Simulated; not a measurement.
# Ca on Ir(100): change of the work function, part 4 of 5

Wanted: Δφ(θ) for Ca/Ir(100), starting from the top site.

Plane-wave DFT, PBE, built-in PAW (the session's first sound run).

So far, work function, upper face (eV): step 2 (the clean slab) 5.56; step 3 (17 atoms, coverage 0.25 ML, cell 2x2) 2.03; step 4 (18 atoms, coverage 0.5 ML, cell 2x2) 3.07.

## 6. The slab at 0.25 ML, atoms frozen

This step: plane-wave DFT, PBE, built-in PAW.

System of this step: Ca/Ir(100). The cell holds 17 atoms: 16 Ir and 1 Ca. Cell: a = 5.431 Å, b = 5.431 Å, c = 27.072 Å, α = 90.0°, β = 90.0°, γ = 90.0°. Vacuum lies along c.

To see where the charge goes, the covered slab, the bare substrate and the adsorbate layer are each run at the same frozen positions and on the same grid.

input.yaml

```yaml
crystal:
  lattice:
    - [5.4305800796, 0.0, 0.0]
    - [0.0, 5.4305800796, 0.0]
    - [0.0, 0.0, 27.0719852293]
  atoms:
    - { symbol: Ir, position: [0.25, 0.25, 0.3324469899] }
    - { symbol: Ir, position: [0.0, 0.0, 0.4033690144] }
    - { symbol: Ir, position: [0.253250055, 0.253250055, 0.4764190405] }
    - { symbol: Ir, position: [0.0, 0.0, 0.5415125351] }
    - { symbol: Ir, position: [0.25, 0.75, 0.3324469899] }
    - { symbol: Ir, position: [0.0, 0.5, 0.4033690144] }
    - { symbol: Ir, position: [0.253250055, 0.746749945, 0.4764190405] }
    - { symbol: Ir, position: [0.0, 0.5, 0.5466458374] }
    - { symbol: Ir, position: [0.75, 0.25, 0.3324469899] }
    - { symbol: Ir, position: [0.5, 0.0, 0.4033690144] }
    - { symbol: Ir, position: [0.746749945, 0.253250055, 0.4764190405] }
    - { symbol: Ir, position: [0.5, 0.0, 0.5466458374] }
    - { symbol: Ir, position: [0.75, 0.75, 0.3324469899] }
    - { symbol: Ir, position: [0.5, 0.5, 0.4033690144] }
    - { symbol: Ir, position: [0.746749945, 0.746749945, 0.4764190405] }
    - { symbol: Ir, position: [0.5, 0.5, 0.5468049901] }
    - { symbol: Ca, position: [0.0, 0.0, 0.6341930712] }
kpoints:
  mp_grid: { grid: [6, 6, 1] }
hamiltonian:
  xc: pbe
scf:
  occupations: { method: fermi_dirac, width: 0.1 }
  convergence: { dr2_threshold: 1.0e-08 }
efield:
  axis: 3
  dipole_correction: true
  ramp_position: 0.97
  ramp_width: 0.06
output:
  write_potential: true
  write_density: true
  volumetric_format: npy
```

Launch:

```sh
$ dft run input.yaml --threads 4 --pin off --max-ram 12288MiB --backend cpu --events-out ev --progress --plain --runs-dir out
```

Numbers of over 12 decimals in the logs are rounded to 6 here.

The program printed:

```text
[...]
Crystal: 17 atoms, lattice volume = 798.385 Å³
Basis set: ecut = 420 eV, 15551 PW (Γ)
Bands: 170, of which v1, the nominal top of the filled ones, is band 141 counted from 1 (140 counted from 0)
Symmetry: 8 space group operations
[...]
k-points: 10 of 36
[...]
SCF iter   1: F=—  HF=-192772.999675 eV  |F-HF|=—  |Δ(HF+E_count)|=         —  Δρ=6.55e-3  dr2=2.59e0  ethr=1.77e-3  p=0.510 e·Å  D=1.16e-1 V/Å  ΔV_dip=-3.13 eV  dr2_dipole=8.23e-5  V_vac-E_F(+/−)=2.01/5.14 eV  ⟨swp⟩=10.0  Hψ=8149  notcnv=0  defer=6
[...]
SCF iter  11: F=-192772.930919 eV  HF=-192772.930919 eV  |F-HF|=8.73e-11  |Δ(HF+E_count)|=   9.66e-9  Δρ=4.47e-7  dr2=4.85e-9  ethr=3.55e-12  p=0.575 e·Å  D=1.30e-1 V/Å  ΔV_dip=-3.53 eV  dr2_dipole=4.18e-10  V_vac-E_F(+/−)=2.04/5.57 eV  ⟨swp⟩=15.2  Hψ=4783  notcnv=0
SCF 1 converged in 11 iterations: F = -192772.930919 eV  dr2 = 4.85e-9
[...]
SCF converged after 11 iterations
Free energy (F): -192772.930919 eV
[...]
Internal energy: -192772.184238 eV  (E = F + TS)
E sigma→0 (E₀):  -192772.557579 eV
Entropy (-TS):   -0.746682 eV (-43.922 meV/atom)
Fermi energy:    5.033326 eV
Dipole field:    D = 0.130427 V/Å  (p = 0.575466 e·Å, saw-weighted, corrected)
Work function:   Φ+ = 2.0354 eV   Φ− = 5.5664 eV
[...]
--- Band table (eV; the first three rows and the last of 10) ---
  k-point 0: bands = [... 137 lower, 5.0441, 5.3185, 5.4318, 5.5300, 5.7599, 5.7599, 5.7767, 5.8020, ... 25 higher]
  k-point 1: bands = [... 137 lower, 5.2095, 5.3207, 5.3453, 5.3871, 5.3924, 5.4305, 5.5254, 5.5882, ... 25 higher]
  k-point 2: bands = [... 137 lower, 4.7482, 4.8338, 5.0044, 5.2165, 5.2486, 5.2752, 5.3934, 5.4701, ... 25 higher]
  k-point 9: bands = [... 137 lower, 3.8371, 3.8441, 3.8441, 4.6028, 4.6388, 4.6388, 4.6619, 4.6653, ... 25 higher]
```

Elapsed: 64 s, on 4 threads of Arm Neoverse V1, shared host; peak memory 3.2 GiB.

In the SCF lines HF is the Harris–Foulkes energy and dr2 the Hartree energy of the density residual, in eV; the loop may stop once dr2 is under the threshold and the program's other checks hold. Hψ counts applications of the Hamiltonian.

This step gave:

```
energy at zero smearing        : -192772.5576 eV
work function, upper face      : 2.035 eV
work function, lower face      : 5.566 eV
dipole along the normal        : 0.5755 e·Å
step between the vacuum levels : -3.531 eV
```

The work function of the upper face is 2.04 eV.

## 7. The substrate of the 0.25 ML cell alone

System of this step: Ca/Ir(100), substrate alone, atoms held. The cell holds 16 atoms: 16 Ir. Its edges and angles: a = 5.431 Å, b = 5.431 Å, c = 27.072 Å, α = 90.0°, β = 90.0°, γ = 90.0°. Vacuum lies along c.

The second part, atoms unmoved.

input.yaml: that of step 6 with these lines changed.

```diff
@@ -22,3 +22,2 @@
     - { symbol: Ir, position: [0.5, 0.5, 0.5468049901] }
-    - { symbol: Ca, position: [0.0, 0.0, 0.6341930712] }
 kpoints:
```

The program printed:

```text
[...]
Crystal: 16 atoms, lattice volume = 798.385 Å³
Basis set: ecut = 420 eV, 15551 PW (Γ)
Bands: 164, of which v1, the nominal top of the filled ones, is band 136 counted from 1 (135 counted from 0)
Symmetry: 8 space group operations
[...]
k-points: 10 of 36
[...]
SCF iter   1: F=—  HF=-190954.359991 eV  |F-HF|=—  |Δ(HF+E_count)|=         —  Δρ=6.09e-3  dr2=2.01e0  ethr=1.77e-3  p=0.008 e·Å  D=1.71e-3 V/Å  ΔV_dip=-0.05 eV  dr2_dipole=1.12e-2  V_vac-E_F(+/−)=5.11/5.16 eV  ⟨swp⟩=8.3  Hψ=7019  notcnv=0  defer=21
[...]
SCF iter  10: F=-190954.279941 eV  HF=-190954.279941 eV  |F-HF|=1.60e-9  |Δ(HF+E_count)|=   4.48e-8  Δρ=4.22e-7  dr2=2.30e-9  ethr=3.68e-12  p=0.002 e·Å  D=4.15e-4 V/Å  ΔV_dip=-0.01 eV  dr2_dipole=1.14e-10  V_vac-E_F(+/−)=5.55/5.56 eV  ⟨swp⟩=33.2  Hψ=5283  notcnv=0
SCF 1 converged in 10 iterations: F = -190954.279941 eV  dr2 = 2.30e-9
[...]
SCF converged after 10 iterations
Free energy (F): -190954.279941 eV
[...]
Internal energy: -190953.510310 eV  (E = F + TS)
E sigma→0 (E₀):  -190953.895126 eV
Entropy (-TS):   -0.769630 eV (-48.102 meV/atom)
Fermi energy:    3.302336 eV
Dipole field:    D = 0.000422 V/Å  (p = 0.001862 e·Å, saw-weighted, corrected)
Work function:   Φ+ = 5.5502 eV   Φ− = 5.5616 eV
[...]
--- Band table (eV; the first three rows and the last of 10) ---
  k-point 0: bands = [... 132 lower, 3.3964, 3.4040, 3.7981, 3.8049, 4.0382, 4.0648, 4.0648, 4.0675, ... 24 higher]
  k-point 1: bands = [... 132 lower, 3.4980, 3.5978, 3.6580, 3.6767, 3.7516, 3.7928, 3.8214, 3.8700, ... 24 higher]
  k-point 2: bands = [... 132 lower, 3.0806, 3.1502, 3.1993, 3.3602, 3.5223, 3.5383, 3.5517, 3.7827, ... 24 higher]
  k-point 9: bands = [... 132 lower, 2.1233, 2.1468, 2.1791, 2.1791, 2.9331, 2.9828, 2.9855, 3.0386, ... 24 higher]
```

The job ended after 57 s (4 threads; peak memory 3.1 GiB; 3.7 min of CPU time).

Numbers from this step:

| Quantity | Value |
| --- | --- |
| energy at zero smearing | -190953.8951 eV |
| work function, upper face | 5.550 eV |
| dipole along the normal | 0.001862 e·Å |

The work function of the upper face is 5.55 eV.

## 8. The adsorbate layer of the 0.25 ML cell alone

System of this step: Ca/Ir(100), adsorbate layer alone, atoms held. The cell holds 1 atom: 1 Ca. Its edges and angles: a = 5.431 Å, b = 5.431 Å, c = 27.072 Å, α = 90.0°, β = 90.0°, γ = 90.0°. Vacuum lies along c.

The third part; a free layer of atoms may carry a moment, so spin is on.

input.yaml, the sections that differ from step 7:

```yaml
crystal:
  lattice:
    - [5.4305800796, 0.0, 0.0]
    - [0.0, 5.4305800796, 0.0]
    - [0.0, 0.0, 27.0719852293]
  atoms:
    - { symbol: Ca, position: [0.0, 0.0, 0.6341930712], spin: 1.0 }
magnetization:
  spin_polarized: true
# kpoints, hamiltonian, scf, efield, output: as in step 7
```

The program printed:

```text
[...]
Crystal: 1 atoms, lattice volume = 798.385 Å³
Basis set: ecut = 420 eV, 15551 PW (Γ)
Bands: 10, of which v1, the nominal top of the filled ones, is band 5 counted from 1 (4 counted from 0)
Symmetry: 8 space group operations
k-points: 10 of 36
[...]
Starting moments: Σ|m| = 1 μB on 1 of 1 site
[...]
SCF iter   1: F=—  HF=-1814.964842 eV  |F-HF|=—  |Δ(HF+E_count)|=         —  Δρ=8.13e-3 (↑8.13e-3 ↓8.07e-3)  dr2=1.92e-2  dr2_m=4.79e-1  M=0.057 μB ∫|m|=0.060 μB  β_m=0.30  ethr=1.74e-4  p=0.000 e·Å  D=8.96e-9 V/Å  ΔV_dip=-0.00 eV  dr2_dipole=7.76e-13  V_vac-E_F(+/−)=2.89/2.89 eV  ⟨swp⟩=2.9  Hψ=2852  notcnv=0
[...]
spin=Collinear: Resta preconditioning applied to the charge; magnetization (m = ρ↑ − ρ↓) channel mixes plain (no charge-response kernel on spin).
SCF iter   2: F=—  HF=-1815.065098 eV  |F-HF|=—  |Δ(HF+E_count)|=   1.00e-1  Δρ=5.81e-3 (↑5.81e-3 ↓5.73e-3)  dr2=1.13e-2  dr2_m=2.43e-1  M=0.041 μB ∫|m|=0.043 μB  β_m=0.30  ethr=1.74e-4  p=0.000 e·Å  D=2.42e-7 V/Å  ΔV_dip=-0.00 eV  dr2_dipole=1.27e-11  V_vac-E_F(+/−)=2.86/2.86 eV  ⟨swp⟩=1.8  Hψ=245  notcnv=0  κ⁻¹=1.0e0(r=1)
[...]
spin=Collinear: LDOS preconditioning applied to the charge; magnetization (m = ρ↑ − ρ↓) channel mixes plain (no charge-response kernel on spin).
SCF iter   3: F=—  HF=-1815.117987 eV  |F-HF|=—  |Δ(HF+E_count)|=   5.29e-2  Δρ=4.11e-3 (↑4.09e-3 ↓4.11e-3)  dr2=2.64e-4  dr2_m=1.23e-1  M=0.032 μB ∫|m|=0.033 μB  β_m=0.30  ethr=1.13e-4  p=0.000 e·Å  D=1.54e-6 V/Å  ΔV_dip=-0.00 eV  dr2_dipole=6.48e-11  V_vac-E_F(+/−)=2.83/2.83 eV  ⟨swp⟩=2.5  Hψ=298  notcnv=0  κ⁻¹=6.2e-3(r=2)
[...]
SCF iter   7: F=—  HF=-1815.165419 eV  |F-HF|=—  |Δ(HF+E_count)|=   3.27e-3  Δρ=1.06e-3 (↑1.06e-3 ↓1.06e-3)  dr2=1.42e-6  dr2_m=8.27e-3  M=0.009 μB ∫|m|=0.010 μB  β_m=0.32  ethr=6.61e-8  p=0.000 e·Å  D=9.73e-7 V/Å  ΔV_dip=-0.00 eV  dr2_dipole=1.21e-12  V_vac-E_F(+/−)=2.82/2.82 eV  ⟨swp⟩=3.0  Hψ=468  notcnv=0
[...]
spin-set hold released at iteration 7 (site moments contracting): the magnetisation degrees of freedom join the quasi-Newton model from the next iteration; the mixer history was flushed
SCF iter   8: F=—  HF=-1815.167182 eV  |F-HF|=—  |Δ(HF+E_count)|=   1.76e-3  Δρ=7.38e-4 (↑7.38e-4 ↓7.35e-4)  dr2=1.08e-6  dr2_m=3.97e-3  M=0.007 μB ∫|m|=0.007 μB  β_m=0.65  ethr=1.42e-8  p=0.000 e·Å  D=9.12e-7 V/Å  ΔV_dip=-0.00 eV  dr2_dipole=1.99e-13  V_vac-E_F(+/−)=2.82/2.82 eV  ⟨swp⟩=3.4  Hψ=509  notcnv=0
density mixer auto → msr1: a metal under ldos (density of states about μ 1.55 of a free-electron gas's, 30 screened modes)
SCF iter   9: F=—  HF=-1815.168830 eV  |F-HF|=—  |Δ(HF+E_count)|=   1.65e-3  Δρ=1.08e-5 (↑1.07e-5 ↓1.08e-5)  dr2=1.72e-8  dr2_m=8.40e-7  M=0.000 μB ∫|m|=0.002 μB  β_m=0.82  ethr=1.08e-8  p=0.000 e·Å  D=1.07e-6 V/Å  ΔV_dip=-0.00 eV  dr2_dipole=2.17e-13  V_vac-E_F(+/−)=2.82/2.82 eV  ⟨swp⟩=4.0  Hψ=610  notcnv=0
[...]
SCF iter  14: F=-1815.168834 eV  HF=-1815.168834 eV  |F-HF|=4.64e-11  |Δ(HF+E_count)|=  8.29e-10  Δρ=3.26e-8 (↑3.26e-8 ↓3.23e-8)  dr2=1.04e-10  dr2_m=9.29e-13  M=-0.000 μB ∫|m|=0.000 μB  ethr=1.74e-12  p=0.000 e·Å  D=6.01e-7 V/Å  ΔV_dip=-0.00 eV  dr2_dipole=1.19e-11  V_vac-E_F(+/−)=2.82/2.82 eV  ⟨swp⟩=3.0  Hψ=409  notcnv=0
SCF 1 converged in 14 iterations: F = -1815.168834 eV  dr2 = 1.04e-10
[...]
the search or the solves at the SCF's close seem to have found levels that the self-consistency loop had missed (the run counts 1). By its estimate they hold 1.18e-6 electrons. The energies and the density leave them out; if the run goes on with those levels, later outputs use occupations computed again with them
WARN: the starting moments were not kept: the SCF closed with an absolute magnetisation of 6.3e-6 μB, where they sum to 1 μB in size (1 site). That is at most 0.1 of that sum. Measured as dr2_m measures the in/out step, that magnetisation stands 1.5e-12 eV from none, at or under the dr2_threshold of 1.0e-8 eV: it is no larger than a step whose dr2_m would equal this threshold. The system may hold no moment; this SCF  [...]
[...]
SCF converged after 14 iterations
Magnetization: -0.0000 μB (5.0000 up, 5.0000 down)
Absolute magnetization: 0.0000 μB (∫|ρ↑−ρ↓|, with the PAW one-centre terms)
[...]
Per-site moments (μB) at R_I (Å): [(-1.0443457556695734e-6, 2.240114282835)]
Free energy (F): -1815.168834 eV
[...]
Internal energy: -1815.146962 eV  (E = F + TS)
E sigma→0 (E₀):  -1815.157898 eV
Entropy (-TS):   -0.021871 eV (-21.871 meV/atom)
Fermi energy:    -2.301128 eV
Dipole field:    D = 0.000003 V/Å  (p = 0.000013 e·Å, saw-weighted, corrected)
Work function:   Φ+ = 2.8204 eV   Φ− = 2.8205 eV
[...]
--- Band table (eV; the first three rows and the last of 20) ---
[...]
```

Wall time 9.1 s (4 threads); peak memory 0.91 GiB.

This step gave:

- energy at zero smearing: -1815.1579 eV
- dipole along the normal: 1.29e-5 e·Å

At this spacing and smearing the free layer keeps no moment.

## 9. Where the charge went at 0.25 ML

This step: plane-wave DFT, PBE, built-in PAW; density difference on adsorption.

The densities of the parts are taken from that of the whole and averaged over planes; the first moment of what is left gives the step in the potential.

Numbers from this step:

```yaml
largest_charge_moved: 0.01100 e/Å²
potential_step_from_the_moved_charge: -3.520 eV
```

The electron density difference oscillates, so the rows of the table below give means over windows of 1 Å about each position, cut where the curve ends. Its maxima inside the range that stand out by 2 % of the span (Å: e/Å³): 10.4: 4.3e-4, 11.4: 6.4e-4, 12.8: 0.00134, 14.8: -7.2e-4, 15.9: 0.0191, 17.8: -0.00249. Its minima: 9.0: -4.0e-4, 10.9: -7.4e-4, 12.3: -5.8e-4, 14.5: -0.00391, 15.1: -0.00720, 17.3: -0.00374, 18.3: -0.00609.

Planar mean, whole system less its parts. Electron density difference against z; means over each step:

z (Å), electron density difference (e/Å³) and a bar from the least value:
```
        6     0.0000 #######
        7     0.0000 #######
        8     0.0000 #######
        9    -0.0001 #######
       10     0.0002 #######
       11    -0.0001 #######
       12    -0.0002 #######
       13     0.0004 ########
       14    -0.0017 ####
       15    -0.0022 ###
       16     0.0144 ##############################
       17    -0.0021 ###
       18    -0.0043 
       19    -0.0037 #
       20    -0.0006 ######
       21     0.0000 #######
       22     0.0000 #######
       23     0.0000 #######
       24     0.0000 #######
       25     0.0000 #######
```

Planar mean, whole system less its parts. Electrons moved below z against z:

```tsv
z (Å)	electrons moved below z (e/Å²)
6	-9.2e-7
7	-6.9e-6
8	-2.5e-5
9	-3.2e-5
10	-5.7e-5
11	-1.2e-4
12	9.0e-6
13	2.9e-4
14	-4.5e-4
15	-0.00313
16	0.00566
17	0.00997
18	0.00670
19	0.00152
20	2.4e-5
21	-6.1e-5
22	-2.3e-5
23	-6.5e-6
24	-1.7e-6
25	-5.9e-7
```

## 10. Varying the input

This step: plane-wave DFT, PBE, built-in PAW.

System of this step: Ca/Ir(100). The cell holds 18 atoms: 16 Ir and 2 Ca. Its edges and angles: a = 5.431 Å, b = 5.431 Å, c = 27.072 Å, α = 90.0°, β = 90.0°, γ = 90.0°. Vacuum lies along c. The cell carries charge −1.

A run with a changed input: it repeats the earlier run at 0.5 ML with basis.xc_grid to 4, scf.mixing.algorithm to anderson, scf.mixing.beta to 0.05, scf.mixing.ndim to 2 and total_charge to -1.

input.yaml

```yaml
crystal:
  lattice:
    - [5.4305800796, 0.0, 0.0]
    - [0.0, 5.4305800796, 0.0]
    - [0.0, 0.0, 27.0719852293]
  atoms:
    - { symbol: Ir, position: [0.25, 0.25, 0.3324469899] }
    - { symbol: Ir, position: [0.0, 0.0, 0.4033690144] }
    - { symbol: Ir, position: [0.25, 0.25, 0.476048283] }
    - { symbol: Ir, position: [0.0, 0.0, 0.5446030317] }
    - { symbol: Ir, position: [0.25, 0.75, 0.3324469899] }
    - { symbol: Ir, position: [0.0, 0.5, 0.4033690144] }
    - { symbol: Ir, position: [0.25, 0.75, 0.476048283] }
    - { symbol: Ir, position: [0.0, 0.5, 0.5446030317] }
    - { symbol: Ir, position: [0.75, 0.25, 0.3324469899] }
    - { symbol: Ir, position: [0.5, 0.0, 0.4033690144] }
    - { symbol: Ir, position: [0.75, 0.25, 0.476048283] }
    - { symbol: Ir, position: [0.5, 0.0, 0.5446030317] }
    - { symbol: Ir, position: [0.75, 0.75, 0.3324469899] }
    - { symbol: Ir, position: [0.5, 0.5, 0.4033690144] }
    - { symbol: Ir, position: [0.75, 0.75, 0.476048283] }
    - { symbol: Ir, position: [0.5, 0.5, 0.5446030317] }
    - { symbol: Ca, position: [0.0, 0.0, 0.6675530101] }
    - { symbol: Ca, position: [0.5, 0.5, 0.6675530101] }
kpoints:
  mp_grid: { grid: [6, 6, 1] }
hamiltonian:
  xc: pbe
scf:
  occupations: { method: fermi_dirac, width: 0.1 }
  convergence: { dr2_threshold: 1.0e-08 }
  mixing: { algorithm: anderson, beta: 0.05, ndim: 2 }
efield:
  axis: 3
  dipole_correction: true
  ramp_position: 0.97
  ramp_width: 0.06
relax:
  f_tol: 0.02
  max_steps: 60
  constraints: [{ sites: [0, 1, 4, 5, 8, 9, 12, 13] }]
output:
  bader: true
  dos: { projected: true, e_range: [-8, 4] }
  write_potential: true
  write_density: true
  volumetric_format: npy
basis:
  xc_grid: 4
total_charge: -1
```

The program printed:

```text
Error: efield: with total_charge ≠ 0 without external_charges — the saw-weighted dipole of a charged cell depends on the ramp position (the isolated-slab reference a dipole correction restores does not exist for a charged slab), so the field energy is ill-defined under the jellium convention; neutralise the cell or drop the efield: block, which crystal.periodic lets a charged slab do
```

The job ended after 0.03 s (4 threads; peak memory 0.032 GiB).

The input was rejected at the start.

The program's message: “Error: efield: with total_charge ≠ 0 without external_charges — the saw-weighted dipole of a charged cell depends on the ramp position (the isolated-slab reference a dipole correction restores does no …”

[end of part 4 of 5]

[Logs are printed without paths, hosts, clocks, repeated set-up lines and the standing remarks that a program may print on its own settings, such as how far it seeks lower states.]

[Hosts, paths, dates, database ids (printed as entryN), source tags and the programs' standing remarks are cut or masked in the printed files.]

[Maps of the electrostatic potential energy from the program leave out the sawtooth potential of an applied field or a dipole correction, so their vacuum need not be flat; planar profiles and work functions include it.]
